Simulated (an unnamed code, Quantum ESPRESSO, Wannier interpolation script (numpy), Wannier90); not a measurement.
## Turning the moments of free-standing square V monolayer, spacing 2.68 A

The moments of free-standing square V monolayer, spacing 2.68 A are set along different axes. Does the Hall vector follow them, and does its size change?

Method: PBE, plane waves, spinors with spin–orbit coupling; Wannier interpolation on the unnamed code's states.

Report form: the programs' logs are mostly left out.

### 1. The structure

The cell holds 1 atom: 1 V. Its edges and angles: a = 2.680 Å, b = 2.680 Å, c = 14.000 Å, α = 90.0°, β = 90.0°, γ = 90.0°. model lattice. Vacuum lies along c.

 

### 2. The state with spin–orbit coupling, the unnamed code

Without spin–orbit coupling the anomalous Hall conductivity of a collinear magnet vanishes, so the run uses two-component states. It also sets the energy scale for the windows of the Wannier step. With the coupling on, the direction of the moments lowers the symmetry and decides which components may be finite. A path through the zone is solved too, as a test for the model.

Starting order: parallel moments, majority spin along (0.00, 0.00, 1.00).

Input file input.yaml:

```yaml
crystal:
  lattice:
    - [2.68, 0.0, 0.0]
    - [0.0, 2.68, 0.0]
    - [0.0, 0.0, 14.0]
  atoms:
    - { symbol: V, position: [0.0, 0.0, 0.5], spin: 1.5, spin_axis: [0.0, 0.0, 1.0] }
kpoints:
  mp_grid: { grid: [8, 8, 1] }
  band_path:
    path: [[0.0, 0.0, 0.0], [0.0, 0.5, 0.0], [0.5, 0.5, 0.0], [0.0, 0.0, 0.0]]
    npoints: 15
scf:
  occupations: { method: fermi_dirac, width: 0.05 }
  n_extra_bands: 15
  max_iter: 120
hamiltonian:
  xc: pbe
  pseudopotentials: { kind: nc_fr }
magnetization:
  noncollinear: true
  spin_orbit: true
basis:
  ecutwfc: 910.0
output:
  write_bands: true
  eigenvalues: true
checkpoint:
  write: ck
```

Command:

```bash
$ dft run input.yaml --threads 2 --pin off --max-ram 6144MiB --backend cpu --events-out ev --progress --plain --runs-dir out
```

The job ended after 39 s (2 threads of Arm Neoverse V2, shared host; peak memory 0.78 GiB; 78 s of CPU time).

Read from the output:

```yaml
fermi_energy: -1.179 eV
magnetization: 3.169 μB
```

The run ends ferromagnetic, in the typed pattern.

The cutoff lies under the one recommended for these potentials, to save time; total energies need not be converged at it.

### 3. The Wannier set

The dense sums are done on a tight-binding model made from this coarse mesh. The frozen window covers the Fermi energy, where the model has to be best; the outer window reaches high to give the trial orbitals states to project on.

Trial orbitals: V 4s, V 4p and V 3d (18 spinor functions). The windows are counted from the Fermi energy of the run before: outer to 38.0 eV above it, frozen to 3.0 eV.

input.yaml, the sections that differ from step 2:

```yaml
kpoints:
  mp_grid: { grid: [8, 8, 1] }
checkpoint:
  read: ck
  post_process_only: true
output:
  wannier:
    kmesh: [5, 5, 1]
    projections:
      - { species: V, l: s, shell: 4 }
      - { species: V, l: p, shell: 4 }
      - { species: V, l: d, shell: 3 }
    seedname: w
    disentanglement:
      window: [-6.09, 36.82]
      frozen_window: [-6.09, 1.82]
      conv_tol: 1.0e-07
      mix: 1.0
    minimise: true
    conv_tol: 1.0e-05
    max_iter: 1500
    write_tb: true
    ahc: { kmesh: [20, 20, 1], sigma_tolerance_s_per_cm: 10.0 }
# crystal, scf, hamiltonian, magnetization, basis: as in step 2
```

Elapsed: 3.9 min, on 2 threads; peak memory 1.9 GiB; 7.7 min of CPU time.

This step gave:

```yaml
gauge_invariant_spread: 16.29 Å²
total_spread: 20.49 Å²
line_searches_of_the_spread: 81
subspace_iterations: 40
mean_miss_of_frozen_states_between_mesh_points: 0.02533 eV
```

### 4. Berry-phase sums

Now the model is summed over the zone. Several meshes show the convergence; the finer ones use the symmetry of the state to skip equivalent points.

A script picks the subspace from the projections, lowers the spread by a short descent, and takes spin and orbital operators from the orthonormalised projections. Pairs of states closer than 0.02 eV are damped in the spin and orbital sums (the key broadening serves the optics alone). Meshes are rounded to multiples of the Wannier mesh, and the results are averaged over the point group, which imposes its zeros and equalities. The tops of the windows are set anew from the energies on the Wannier mesh. The cell holds 14.0 Å along the normal, vacuum included. Logs give S/cm of that cell; tables and results give the sheet's conductance, and components with a current or field along the normal have no meaning. The axis is that of the majority spin, which the programs print as a positive magnetization.

Input file berry.in:

```
seed = w
model = projections
fermi_energy = -1.17892
temperature = 200
threads = 2
electrons = 5
moments = 0.000 0.000 2.320
meshes = 60 60 1  130 130 1  195 195 1
reduce_mesh = true
outer_window = -6.09 36.62
frozen_window = -6.09 1.82
subspace_iterations = 15
spread_steps = 150
start = atomic
broadening = 0.1
plane = -0.5 -0.5 -0.0  1 0 0  0 1 0
plane_points = 61
node_window = 0.2
node_mesh = 14
tight_binding_limit = true
bands_file = bands.tsv
path = 0 0 0  0 0.5 0  0.5 0.5 0  0 0 0
check_window = 1.5
```

Command:

```bash
$ python berry.py berry.in
```

Run time: 7.6 s. Hardware: 2 threads; peak memory 0.24 GiB; 11 s of CPU time.

The model follows the run's bands within 1.5 eV of the Fermi energy to 28 meV r.m.s. and 194 meV at worst, inside the 50 and 400 meV that were set as limits.

On the meshes from coarse to fine the Hall conductance at 200 K reads -0.019, -0.019 and -0.019 e²/h. The value is small.

On the meshes from coarse to fine the spin Hall component z:xy at 200 K reads -0.019, -0.019 and -0.019 (hbar/e) e²/h. The value is small.

T = 200 K, mesh [195, 195, 1]. The anomalous Hall conductivity, xy by shift of the Fermi energy, zero at the neutral filling:

shift of the Fermi energy (eV), anomalous Hall conductivity, xy (e²/h) and a bar from the least value:
```
    -1.50       0.02 #######################
    -1.40       0.13 ########################
    -1.30       0.74 ##############################
    -1.20       0.40 ###########################
    -1.10       0.58 ############################
    -1.00       0.18 #########################
    -0.90       0.10 ########################
    -0.80       0.07 ########################
    -0.65       0.05 #######################
    -0.55       0.05 #######################
    -0.45       0.07 ########################
    -0.35       0.35 ##########################
    -0.25       0.39 ###########################
    -0.15       0.04 #######################
    -0.05      -0.01 #######################
     0.00      -0.02 #######################
     0.05      -0.03 #######################
     0.15      -0.07 ######################
     0.25      -0.40 ###################
     0.35      -0.47 ##################
     0.45      -2.40 
     0.55      -0.68 ################
     0.65      -0.69 ################
     0.80      -0.25 ####################
     0.90      -0.10 ######################
     1.00       0.00 #######################
     1.10       0.01 #######################
     1.20      -0.19 #####################
     1.30      -0.55 ##################
     1.40      -0.50 ##################
     1.50      -0.39 ###################
```

T = 200 K, mesh [195, 195, 1]. Table of spin Hall conductivity, z:xy by shift of the Fermi energy, zero at the neutral filling:

```csv
shift of the Fermi energy (eV),"spin Hall conductivity, z:xy ((hbar/e) e²/h)"
-1.50,-0.055
-1.40,-0.094
-1.35,-0.155
-1.25,-0.554
-1.20,-0.292
-1.10,-0.28
-1.00,-0.096
-0.95,-0.069
-0.85,-0.044
-0.75,-0.035
-0.70,-0.032
-0.60,-0.031
-0.55,-0.033
-0.45,-0.046
-0.35,-0.132
-0.30,-0.259
-0.20,-0.059
-0.10,-0.026
-0.05,-0.021
0.00,-0.019
0.05,-0.017
0.10,-0.017
0.20,-0.004
0.30,0.07
0.35,-0.037
0.45,0.143
0.55,-0.122
0.60,0.086
0.70,0.12
0.75,0.04
0.85,0.004
0.95,-0.005
1.00,-0.008
1.10,-0.016
1.20,-0.007
1.25,-0.007
1.35,-0.23
1.40,-0.249
1.50,-0.081
```

### 5. SCF on spinors, the unnamed code

The moments are set along another axis, and the chain is run anew.

Starting order: parallel moments, majority spin along (1.00, 0.00, 0.00).

input.yaml, the sections that differ from step 3:

```yaml
crystal:
  lattice:
    - [2.68, 0.0, 0.0]
    - [0.0, 2.68, 0.0]
    - [0.0, 0.0, 14.0]
  atoms:
    - { symbol: V, position: [0.0, 0.0, 0.5], spin: 1.5, spin_axis: [1.0, 0.0, 0.0] }
kpoints:
  mp_grid: { grid: [8, 8, 1] }
  band_path:
    path: [[0.0, 0.0, 0.0], [0.0, 0.5, 0.0], [0.5, 0.5, 0.0], [0.0, 0.0, 0.0]]
    npoints: 15
output:
  write_bands: true
  eigenvalues: true
checkpoint:
  write: ck
# scf, hamiltonian, magnetization, basis: as in step 3
```

Command:

```bash
$ dft run input.yaml --threads 2 --pin off --max-ram 6144MiB --backend cpu --events-out ev --progress --plain --runs-dir out
```

It took 55 s on 2 threads; peak memory 0.86 GiB; 1.8 min of CPU time.

Numbers from this step:

```
Fermi energy  : -1.178 eV
magnetization : 3.170 μB
```

The run ends ferromagnetic, in the typed pattern.

### 6. The Wannier set

The Wannier step is made anew for this run.

Trial orbitals: V 4s, V 4p and V 3d (18 spinor functions). The windows are counted from the Fermi energy of the run before: outer to 38.0 eV above it, frozen to 3.0 eV.

input.yaml, the sections that differ from step 5:

```yaml
kpoints:
  mp_grid: { grid: [8, 8, 1] }
checkpoint:
  read: ck
  post_process_only: true
output:
  wannier:
    kmesh: [5, 5, 1]
    projections:
      - { species: V, l: s, shell: 4 }
      - { species: V, l: p, shell: 4 }
      - { species: V, l: d, shell: 3 }
    seedname: w
    disentanglement: { window: [-6.09, 36.82], frozen_window: [-6.09, 1.82] }
# crystal, scf, hamiltonian, magnetization, basis: as in step 5
```

Elapsed: 4.8 min, on 2 threads; peak memory 2 GiB.

The run warns that some states missed the solver's threshold; the test on the path below shows whether that reached the model.

The run wrote the overlaps, projections and energies for the next step.

### 7. Sums over the zone

The script again builds its own model from the overlaps and sums it.

berry.in: that of step 4 with these lines changed.

```diff
@@ -2,3 +2,3 @@
 model = projections
-fermi_energy = -1.17892
+fermi_energy = -1.17808
 temperature = 200
@@ -6,3 +6,3 @@
 electrons = 5
-moments = 0.000 0.000 2.320
+moments = 2.321 0.000 -0.000
 meshes = 60 60 1  130 130 1  195 195 1
@@ -14,2 +14,3 @@
 start = atomic
+l_leaves_out = 2  # p shells of the metals
 broadening = 0.1
```

Command:

```bash
$ python berry.py berry.in
```

Run time: 9.6 s. Hardware: 2 threads; peak memory 0.24 GiB.

The model follows the run's bands within 1.5 eV of the Fermi energy to 29 meV r.m.s. and 197 meV at worst, inside the 50 and 400 meV that were set as limits.

The magnetic point group allows no Hall current in the plane, so the Hall and Nernst sums vanish at every filling.

### 8. Side by side

```csv
run,"Hall conductance, xy (e²/h)","miss along the path near the Fermi energy, r.m.s. (eV)",core-minutes
"spin along (0.00, 0.00, 1.00)",-0.019,0.0282,9.4
"spin along (1.00, 0.00, 0.00)",0,0.0288,12
```

### 9. Summary of results

| Quantity | Value |
| --- | --- |
| Hall conductance, xy, spin along (0.00, 0.00, 1.00) | -0.019 e²/h |
| Hall conductance, xy, spin along (1.00, 0.00, 0.00) | 0 e²/h |

In words: The sheet's Hall conductance is -0.019 e²/h with the spin along the normal and 0 e²/h with it in the plane, where the symmetry of this direction forbids it at every filling. The key l_leaves_out is set in some of the runs alone, so the orbital Hall values in their logs rest on different operators. Some of the Wannier steps also ran the program's own minimisation, which adds to their cost and isn't used in the sums. The free energy is lowest for spin along (0.00, 0.00, 1.00), by 0.13 meV a cell; on these meshes that difference is a rough guide at best. Only the intrinsic part is computed; wherever there are carriers, scattering adds side-jump and skew parts of either sign. The typed magnetic state was kept; it was not shown to be the lowest, and a real sample may order otherwise. The atoms were not relaxed.

[Logs and program files are shortened in this print: banners, set-up blocks, solver, clock and traceback lines can be left out without a mark of their own.]

[Logs are printed without paths, hosts, clocks, repeated set-up lines and the standing remarks that a program may print on its own settings, such as how far it seeks lower states.]

[Hosts, paths, dates, database ids (printed as entryN), source tags and the programs' standing remarks are cut or masked in the printed files.]

[Where a cell is said to come from a database of computed structures, the database is the Materials Project.]

[Lattice constants of own cells that a recipe calls measured were typed without a cited source.]

[This study's Quantum ESPRESSO runs used version 7.5.]
